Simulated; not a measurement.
# Zr2NF2 monolayer: phonon inputs changed

Aim: a phonon run on Zr2NF2 monolayer at the usual settings, then tests of other inputs against it.

Method: DFT PBE, scalar-relativistic, plane waves, PAW; PAW set soft_1.

## (1) Set-up

The cell holds 5 atoms: 1 N, 2 Zr and 2 F. Cell: a = 3.300 Å, b = 3.300 Å, c = 33.200 Å, α = 90.0°, β = 90.0°, γ = 120.0°. Vacuum lies along c.

## (2) Modes at Γ

The cell comes from relaxations at this level that are not shown. The zone centre comes first: it holds the modes that light can see, as far as symmetry allows. No field response is asked, since the mesh shows no gap.

The input, input.yaml:

```yaml
crystal:
  lattice:
    - [3.2996674102, 0.0, 0.0]
    - [-1.6498337051, 2.8575958013, 0.0]
    - [0.0, 0.0, 33.2]
  atoms:
    - { symbol: "N", position: [0.0, 0.0, 0.3012048193] }
    - { symbol: Zr, position: [0.3333333333, 0.6666666667, 0.336144267] }
    - { symbol: Zr, position: [0.6666666667, 0.3333333333, 0.2662653715] }
    - { symbol: F, position: [0.6666666667, 0.3333333333, 0.3760916039] }
    - { symbol: F, position: [0.3333333333, 0.6666666667, 0.2263180347] }
  periodic: [true, true, false]
kpoints:
  mp_grid: { grid: [12, 12, 1] }
hamiltonian:
  xc: pbe
  pseudopotentials: { kind: paw, paw: { folder: soft_1 } }
scf:
  occupations: { method: methfessel_paxton, width: 0.2 }
output:
  eigenvalues: true
phonons:
  method: dfpt
```

Run with:

```bash
$ dft run input.yaml --threads 4 --pin off --max-ram 16384MiB --backend cpu --events-out ev --progress --plain --runs-dir out
```

Numbers of over 12 decimals in the logs are rounded to 6 here.

Log:

```text
Warning: crystal.symmetry: narrowed to the stabiliser of the run's FFT grids — unitary ops 12 → 6. A phonons.method: dfpt run fills in the rows of the dynamical matrix that it does not solve by its symmetry operations, which is exact only for operations that map its FFT grids onto themselves: filled in by any other, the frequencies could depend on the order in which like atoms are typed, or, by more than the grids' own error, on where the crystal sits among the grids' points. Excluded: 6 operations. The run can therefore solve more perturbations, solve them on more k-points, or both, and cost more. [rest of the remark cut]
Engine: dft, aarch64-unknown-linux-gnu
Pseudopotentials: kind: paw
Pseudopotential: N, paw, valence charge 5, recommended cutoff 420 eV (normal), soft_1/N.paw
Pseudopotential: Zr, paw, valence charge 12, recommended cutoff 420 eV (normal), soft_1/Zr.paw
Pseudopotential: F, paw, valence charge 7, recommended cutoff 420 eV (normal), soft_1/F.paw
Functional definition: PBE
  parameter kappa = 0.804
  parameter beta = 0.066725
  exchange = pbe_x(kappa = kappa, mu = beta*pi^2/3)
  correlation = pbe_c(beta = beta)
Crystal: 5 atoms, lattice volume = 313.047 Å³
Basis set: ecut = 420 eV, 6243 PW (Γ), exchange–correlation on 48×48×450 points (8 copies of the dense FFT grid, shifted against one another)
Bands: 27, of which v1, the nominal top of the filled ones, is band 22 counted from 1 (21 counted from 0)
Symmetry: 12 space group operations
k-points: 43 of 144 (irreducible under 2 space group operations, time reversal used)
Non-local potential: N, projectors of the file, l = 0: 2, l = 1: 2, l = 2: 1
Non-local potential: Zr, projectors of the file, l = 0: 3, l = 1: 2, l = 2: 2, l = 3: 1
Non-local potential: F, projectors of the file, l = 0: 2, l = 1: 2, l = 2: 1
PAW form: soft (Blöchl's): semilocal exchange-correlation on the pseudo side does not see the compensation charge
PAW one-centre angular grid: N, 110 points (default); XC on 64 Gauss nodes
PAW one-centre angular grid: Zr, 590 points (default); XC on 64 Gauss nodes
PAW one-centre angular grid: F, 110 points (default); XC on 64 Gauss nodes
Initial density: superposition of atomic densities (neutral atoms: chi_scale 0, normalization atom)
Initial wavefunctions: pseudopotential atomic-orbital guess
Functional: x = pbe(κ = 0.804, μ = 0.219515), c = pbe(β = 0.066725)
SCF iter   1: F=—  HF=-10379.375153 eV  |F-HF|=—  |Δ(HF+E_count)|=         —  Δρ=5.65e-2  dr2=1.57e1  ethr=3.10e-3  ⟨swp⟩=11.1  Hψ=8510  notcnv=0
preconditioner: auto → LDOS  [metal: Δε(μ)=0.092 eV  Ē_g=10.220 eV  σ=0.200 eV  W_gap=0.36  n_scr=20 (ndim 8)  ℏωp=10.1 eV  f_vac=0.759  D(μ)=1.81/eV (n_scr^D=10)  β→1.0]
SCF iter   2: F=—  HF=-10377.684100 eV  |F-HF|=—  |Δ(HF+E_count)|=    1.69e0  S|Δr|=    0.00e0  Δρ=6.42e-2  dr2=1.08e1  ethr=3.10e-3  ⟨swp⟩=6.3  Hψ=4173  notcnv=0  defer=34
SCF iter   3: F=—  HF=-10375.288581 eV  |F-HF|=—  |Δ(HF+E_count)|=    2.40e0  S|Δr|=    0.00e0  Δρ=7.03e-3  dr2=2.66e-1  ethr=3.10e-3  ⟨swp⟩=5.4  Hψ=4018  notcnv=0  defer=31
SCF iter   4: F=—  HF=-10375.238215 eV  |F-HF|=—  |Δ(HF+E_count)|=   5.04e-2  S|Δr|=    0.00e0  Δρ=2.86e-3  dr2=1.84e-2  ethr=6.18e-4  ⟨swp⟩=3.4  Hψ=2822  notcnv=0  defer=31
SCF iter   5: F=—  HF=-10375.236386 eV  |F-HF|=—  |Δ(HF+E_count)|=   1.83e-3  S|Δr|=    0.00e0  Δρ=6.98e-4  dr2=1.45e-3  ethr=4.27e-5  ⟨swp⟩=3.1  Hψ=2417  notcnv=0  defer=31
SCF iter   6: F=—  HF=-10375.236649 eV  |F-HF|=—  |Δ(HF+E_count)|=   2.63e-4  S|Δr|=    0.00e0  Δρ=1.84e-4  dr2=1.34e-4  ethr=3.37e-6  ⟨swp⟩=3.4  Hψ=2215  notcnv=0  defer=31
SCF iter   7: F=—  HF=-10375.236688 eV  |F-HF|=—  |Δ(HF+E_count)|=   3.91e-5  S|Δr|=    0.00e0  Δρ=5.55e-5  dr2=1.03e-5  ethr=3.12e-7  ⟨swp⟩=3.9  Hψ=2793  notcnv=0  defer=31
SCF iter   8: F=—  HF=-10375.236700 eV  |F-HF|=—  |Δ(HF+E_count)|=   1.22e-5  S|Δr|=    0.00e0  Δρ=1.32e-5  dr2=5.71e-7  ethr=2.40e-8  ⟨swp⟩=3.5  Hψ=2675  notcnv=0  defer=31
SCF iter   9: F=—  HF=-10375.236531 eV  |F-HF|=—  |Δ(HF+E_count)|=   1.69e-4  S|Δr|=    0.00e0  Δρ=2.27e-6  dr2=1.29e-8  ethr=1.33e-9  ⟨swp⟩=3.6  Hψ=2628  notcnv=0  defer=31
SCF iter  10: F=—  HF=-10375.236531 eV  |F-HF|=—  |Δ(HF+E_count)|=   2.64e-8  S|Δr|=    0.00e0  Δρ=6.02e-7  dr2=6.89e-10  ethr=3.00e-11  ⟨swp⟩=3.6  Hψ=2663  notcnv=0  defer=31
SCF iter  11: F=—  HF=-10375.236531 eV  |F-HF|=—  |Δ(HF+E_count)|=   1.50e-8  S|Δr|=    0.00e0  Δρ=1.55e-7  dr2=7.18e-11  ethr=1.60e-12  ⟨swp⟩=3.7  Hψ=2837  notcnv=0  defer=31
SCF iter  12: F=-10375.236531 eV  HF=-10375.236531 eV  |F-HF|=4.91e-11  |Δ(HF+E_count)|=  1.13e-10  S|Δr|=    0.00e0  Δρ=3.32e-8  dr2=1.93e-12  ethr=1.00e-12  ⟨swp⟩=21.9  Hψ=12100  notcnv=0
SCF 1 converged in 12 iterations: F = -10375.236531 eV  dr2 = 1.93e-12
  greatest PAW one-centre occupation: 0.997 electrons in one spin orbital (limit 2), on the Zr atom at site 2 (counted from 0), in its partial waves of l = 0
DFPT response loops at Γ: preconditioner auto → none (partly filled bands, converged f_vac=0.775); β = 0.50; Broyden in place of MSR1
SCF converged after 12 iterations
Stability not checked: this state was not tested for a lower state beside it, because cold or Methfessel-Paxton smearing, or corrected tetrahedra, fill the levels in a way that the test cannot read (fill_not_monotonic; see scf.lower_state_search)
Free energy (F): -10375.236531 eV
Harris-Foulkes:  -10375.236531 eV  (|F-HF|=4.91e-11)
Internal energy: -10375.231115 eV  (E = F + TS)
E sigma→0 (E₀):  -10375.235177 eV
Entropy (-TS):   -0.005416 eV (-1.083 meV/atom)
Fermi energy:    -3.581725 eV
--- Per-component energies (eV) ---
  E_band       = -952.608194
  E_kinetic    = 1162.719356
  E_local      = -114449.935607  (includes V_loc(G=0)·N_el)
  E_nonlocal   = 358.126965
  E_hartree    = 56486.804207
  E_xc         = -526.165036
  E_vxc        = -642.973392  (∫ρ·V_xc dr)
  E_paw        = -6465.349089  (= ΣΔE_a)
  E_vpaw       = -354.156057  (= ΣTr[D̂ρ^β])
  E_aug_tail   = 0.002199  (compensation charges beyond the density's cutoff)
  E_ewald      = 53058.565890
  E_smearing   = -0.005416  (= −TS)
  E_closure    = 0.000000  (closes the sum)
  Σ components = -10375.236531   (vs F -10375.236531, Δ=0.00e0)
--- Band table (eV; the first three rows and the last of 43) ---
  k-point 0: bands = [... 18 lower, -8.9374, -8.9374, -4.1660, -4.1660, -3.2776, -2.4232, -2.3744, -1.3285, ... 1 higher]
  k-point 1: bands = [... 18 lower, -9.0556, -8.9602, -4.4185, -4.0281, -3.2913, -2.1999, -2.1248, -1.7840, ... 1 higher]
  k-point 2: bands = [... 18 lower, -9.1641, -8.9996, -4.9296, -3.6336, -3.3014, -2.1027, -1.8293, -1.5337, ... 1 higher]
  k-point 42: bands = [... 18 lower, -9.3157, -8.9491, -4.6704, -4.2997, -1.8090, -1.4257, -1.2792, -0.3884, ... 1 higher]
--- Phonons (Γ-DFPT): 10 representative perturbations + reference, on 43 of 144 k-points (Σ response iterations 50) ---
  ASR residual: 2.561e-5 → 0.000e0 eV/Å²; symmetrization residual: 5.748e-6 eV/Å²
  The last average, over the group as it would stand without the narrowing to the FFT grids, took up to 3.006e-6 eV/Å² of the zone centre's force constants
  ASR residual per site (eV/Å²): 2.56e-5 5.32e-6 1.01e-5 1.38e-5 1.22e-5
  Γ frequencies (cm⁻¹): 0.00 0.00 0.00 156.27 156.27 232.01 235.96 235.96 240.11 240.11 388.49 424.23 484.02 602.54 602.54
  non-analytic LO–TO correction: not included (Born effective charges unavailable; polar crystals: no LO–TO splitting at Γ)
```

Wall time 1.7 min (4 threads of Arm Neoverse V2, shared host); peak memory 1.6 GiB; 6.7 min of CPU time.

This step gave:

| Quantity | Value |
| --- | --- |
| gap on the k-mesh | 0 eV |
| sum-rule residual before enforcement | 2.56e-5 eV/Å² |
| point group | -3m |
| area per atom | 1.886 Å² |
| highest optical mode at the zone centre (no LO-TO term) | 602.5 cm⁻¹ |
| lowest optical zone-centre mode | 156.3 cm⁻¹ |

Patterns of degenerate modes are one choice out of their space. The modes at Γ (shares of kinetic energy by element, %):

```tsv
mode	frequency (cm⁻¹)	symmetry	N %	Zr %	F %
1	0.0	acoustic	6	78	16
2	0.0	acoustic	6	78	16
3	0.0	acoustic	6	78	16
4	156.3	Eg	0	76	24
5	156.3	Eg	0	76	24
6	232.0	A1g	0	65	35
7	236.0	Eg	0	24	76
8	236.0	Eg	0	24	76
9	240.1	Eu	1	15	84
10	240.1	Eu	1	15	84
11	388.5	A2u	9	10	80
12	424.2	A1g	0	35	65
13	484.0	A2u	85	12	4
14	602.5	Eu	93	7	0
15	602.5	Eu	93	7	0
```

Displacements in mode 5 (156.3 cm⁻¹), the largest set to 1:
```
N1   0.00  0.00  0.00
Zr2  0.40 -0.80  0.00
Zr3 -0.40  0.80  0.00
F4   0.49 -1.00  0.00
F5  -0.49  1.00  0.00
```

Displacements in mode 15 (602.5 cm⁻¹), the largest set to 1:
```
N1   1.00  0.00  0.00
Zr2 -0.08  0.00  0.00
Zr3 -0.08  0.00  0.00
F4   0.00  0.00  0.00
F5   0.00  0.00  0.00
```

Before it was imposed, the acoustic sum rule was missed by 2.6e-5 eV/Å². Small misses are needed for a sound result but don't prove that mesh and cutoff are converged. The lowest optical mode is real, 156 cm⁻¹.

## (3) Response at finite wavevector

Stability and thermal properties need the whole zone. Linear response on a 6×6×1 q mesh gives force constants as far as a supercell of that size would.

input.yaml, as its differences from that of step 2:

```diff
@@ -23 +23,10 @@
   method: dfpt
+  qmesh: [6, 6, 1]
+  temperatures: { t_max: 1000, t_step: 50 }
+  qpath:
+    path:
+      - [0.0, 0.0, 0.0]
+      - [0.5, 0.0, 0.0]
+      - [0.33333333, 0.33333333, 0.0]
+      - [0.0, 0.0, 0.0]
+    npoints: 10
```

Log:

```text
[...]
Crystal: 5 atoms, lattice volume = 313.047 Å³
Basis set: ecut = 420 eV, 6243 PW (Γ), exchange–correlation on 48×48×450 points (8 copies of the dense FFT grid, shifted against one another)
Bands: 27, of which v1, the nominal top of the filled ones, is band 22 counted from 1 (21 counted from 0)
Symmetry: 12 space group operations
k-points: 19 of 144 (irreducible under 6 space group operations, time reversal used)
[...]
SCF iter   1: F=—  HF=-10379.375532 eV  |F-HF|=—  |Δ(HF+E_count)|=         —  Δρ=5.65e-2  dr2=1.57e1  ethr=3.10e-3  ⟨swp⟩=11.4  Hψ=3774  notcnv=0
[...]
SCF iter  12: F=-10375.236531 eV  HF=-10375.236531 eV  |F-HF|=2.00e-11  |Δ(HF+E_count)|=  1.73e-10  S|Δr|=    0.00e0  Δρ=3.06e-8  dr2=1.47e-12  ethr=1.00e-12  ⟨swp⟩=21.5  Hψ=5245  notcnv=0
SCF 1 converged in 12 iterations: F = -10375.236531 eV  dr2 = 1.47e-12
[...]
phonons: the bands overlap, so this run is a metal and interpolates without the dipole-dipole term. If the crystal is really an insulator or semiconductor, its LO-TO splitting is missing
NSCF: frozen V_eff on 19 k-points
[...]
DFPT response loops at q = (0, 0, 0) (fractional): preconditioner auto → none (partly filled bands, converged f_vac=0.775); β = 0.50; Broyden in place of MSR1
[...]
SCF converged after 12 iterations
[...]
Free energy (F): -10375.236531 eV
[...]
Internal energy: -10375.231115 eV  (E = F + TS)
E sigma→0 (E₀):  -10375.235177 eV
Entropy (-TS):   -0.005416 eV (-1.083 meV/atom)
Fermi energy:    -3.581725 eV
[...]
--- Band table (eV; the first three rows and the last of 19) ---
  k-point 0: bands = [... 18 lower, -8.9373, -8.9373, -4.1660, -4.1660, -3.2776, -2.4232, -2.3744, -1.3285, ... 1 higher]
  k-point 1: bands = [... 18 lower, -9.0556, -8.9602, -4.4185, -4.0281, -3.2913, -2.1999, -2.1248, -1.7840, ... 1 higher]
  k-point 2: bands = [... 18 lower, -9.1641, -8.9996, -4.9296, -3.6336, -3.3014, -2.1027, -1.8293, -1.5337, ... 1 higher]
  k-point 18: bands = [... 18 lower, -9.3760, -8.9459, -3.7608, -3.6399, -3.6399, -1.3621, -0.8137, -0.8137, ... 1 higher]
--- Phonons (Γ-DFPT): 10 representative perturbations + reference (Σ response iterations 47) ---
  ASR residual: 5.147e-5 → 0.000e0 eV/Å²; symmetrization residual: 4.198e-6 eV/Å²
[...]
ASR residual per site (eV/Å²): 5.15e-5 1.41e-5 1.27e-5 3.79e-5 3.27e-5
[...]
--- Phonons (arbitrary-q DFPT): 7 irreducible q on the 6×6×1 mesh ---
  q = [0.0000, 0.0000, 0.0000] (star 1, of the zone-centre solve; hermiticity 3.53e-7, symmetrization 1.88e-13, taken by the last average 4.07e-8): -0.00 -0.00 0.00 156.27 156.27 232.01 235.96 235.96 240.11 240.11 388.49 424.23 484.02 602.54 602.54
  q = [0.0000, 0.1667, 0.0000] (star 6, 15 solved perturbations on 78 of 144 k-point pairs; hermiticity 3.61e-7, symmetrization 7.61e-11, taken by the last average 3.83e-7): 40.36 64.79 105.55 154.85 157.78 219.87 238.14 238.78 241.06 250.13 373.01 379.93 482.88 593.27 598.13
[...]
q = [0.1667, 0.1667, 0.0000] (star 6, 10 solved perturbations in 1110 linear systems a pass and spin channel, the states on 144 of 144 k-point pairs; hermiticity 2.20e-7, symmetrization 1.29e-10, taken by the last average 3.01e-7): 88.34 105.48 145.71 160.96 171.71 219.09 234.21 234.29 237.07 261.02 352.53 358.59 481.51 578.90 600.18
[...]
sum rule: each row above includes the acoustic sum rule's correction from the zone centre's row sums; it moved no ω² by more than (1.00 cm⁻¹)²
  mesh force constants: q→R imaginary residual 2.11e-18; ASR residual 5.147e-5 → 0.000e0 eV/Å²; symmetrization residual 1.954e-14 eV/Å²
  interpolated dispersion: 31 rows × 15 modes
  density of states and harmonic sums: on the 24×24×1 q-mesh, interpolated from the force constants of a 6×6×1 supercell (no non-analytic term)
  largest difference from the sums on the solved wave vectors: F 2.32e-2 eV, S 2.81e-5 and C_V 4.94e-6 eV/K
  zero-point energy: 0.257560 eV/cell   skipped modes (ω ≤ 0): 5, of them read as no rigid motion or as one in doubt: 2 (2.083e-2 modes/cell left out, lowest -12.19 cm⁻¹)   left out of the sums: 1.74e-3 of the cell's modes: C_V's classical limit lies that fraction below 3 k_B per atom; for a crystal, a wire or a layer, F and S can be off by more, and a phonons.interpolated_qmesh denser along its periods is the remedy for the sampling
```

Run time: 24 min. Hardware: 4 threads; peak memory 2.9 GiB; 1.6 h of CPU time.

This step gave:

- sum-rule residual before enforcement: 5.15e-5 eV/Å²
- lowest frequency on the path: -12.40 cm⁻¹
- highest frequency on the path or at a solved wavevector: 602.5 cm⁻¹
- lowest mode on the q mesh (acoustic modes at Γ apart): 40.36 cm⁻¹

Frequencies (cm⁻¹) solved at each irreducible wavevector; negative means imaginary. Frequencies by wavevector, by row:

```tsv
q in reciprocal lattice units	star	mode 1	mode 2	mode 3	mode 4	mode 13	mode 14	mode 15
0 0 0	1	0	0	0	156.3	484	602.5	602.5
0 0.1667 0	6	40.4	64.8	105.5	154.8	482.9	593.3	598.1
0 0.3333 0	6	105.3	116.7	136.2	150.9	483.6	573.3	584.5
0 -0.5 0	3	137	145.6	146	178.7	481.6	563.8	590.7
0.1667 0.1667 0	6	88.3	105.5	145.7	161	481.5	578.9	600.2
0.1667 0.3333 0	12	91.7	131.2	137.1	162.4	485.7	551.4	581.5
0.3333 0.3333 0	2	79.7	79.7	146.6	171.7	493	552.6	552.6
```

Symmetry leaves 7 wavevectors to solve. The lowest mode among them, the acoustic zeros apart, lies at q = (0, 0.167, 0) and is real, 40.4 cm⁻¹. Between them the interpolated path dips to 12i cm⁻¹.

## (4) Test: a key typed from memory

The change under test: a key typed from memory. Against the base run the input also has no q mesh and a cap on SCF iterations.

This step: DFT PBE, scalar-relativistic, plane waves, PAW.

input.yaml, as its differences from that of step 3:

```diff
@@ -19,2 +19,3 @@
   occupations: { method: methfessel_paxton, width: 0.2 }
+  max_iter: 80
 output:
@@ -23,10 +24,2 @@
   method: dfpt
-  qmesh: [6, 6, 1]
-  temperatures: { t_max: 1000, t_step: 50 }
-  qpath:
-    path:
-      - [0.0, 0.0, 0.0]
-      - [0.5, 0.0, 0.0]
-      - [0.33333333, 0.33333333, 0.0]
-      - [0.0, 0.0, 0.0]
-    npoints: 10
+  tr2_ph: [2, 2, 2]
```

Log:

```text
Error: YAML parse error: error: line 25 column 3: unknown field `tr2_ph`, expected one of method, supercell, amplitude, qpath, qmesh, interpolated_qmesh, qpoints, eigenvectors, temperatures, dr2_threshold, exx_dynamical_matrix_threshold, symmetry_images, mixed_precision, dielectric, raman, dynamical_quadrupoles, non_analytic_term, field_mesh, carrier_screening, isolated, response_accuracy, lo_to_directions, rigid_mot [...]
  --> <input>:25:3
   |
23 | phonons:
24 |   method: dfpt
25 |   tr2_ph: [2, 2, 2]
   |   ^ unknown field `tr2_ph`, expected one of method, supercell, amplitude, qpath, qmesh, interpolated_qmesh, qpoints, eigenvectors, temperatures, dr2_threshold, exx_dynamical_matrix_threshold, symmetry_images, mixed_precision, dielectric, raman, dynamical_quadrupoles, non_analytic_term, field_mesh, carrier_screening, isolated, response_accuracy, lo_to_directions, rigid_motions, displaced_sites, displacement_patterns, masses, electron_phonon_deformation_potentials, third_order, lattice_thermal_conductivity, electrical_resistivity, superconductivity, electron_phonon_force_constants, electron_occupations, carrier_mobility, self_consistent, thermal_expansion, commensurate_couplings
```

Wall time 0.02 s (4 threads); peak memory 0.023 GiB.

The input was rejected at the start.

The program's message: “Error: YAML parse error: error: line 25 column 3: unknown field `tr2_ph`, expected one of method, supercell, amplitude, qpath, qmesh, interpolated_qmesh, qpoints, eigenvectors, temperatures, dr2_thres …”

A key was misspelt on purpose.

(Part 1 of 2 ends here.)

[Logs are printed without paths, hosts, clocks, repeated set-up lines and the standing remarks that a program may print on its own settings, such as how far it seeks lower states.]

[Hosts, paths, dates, database ids (printed as entryN), source tags and the programs' standing remarks are cut or masked in the printed files.]
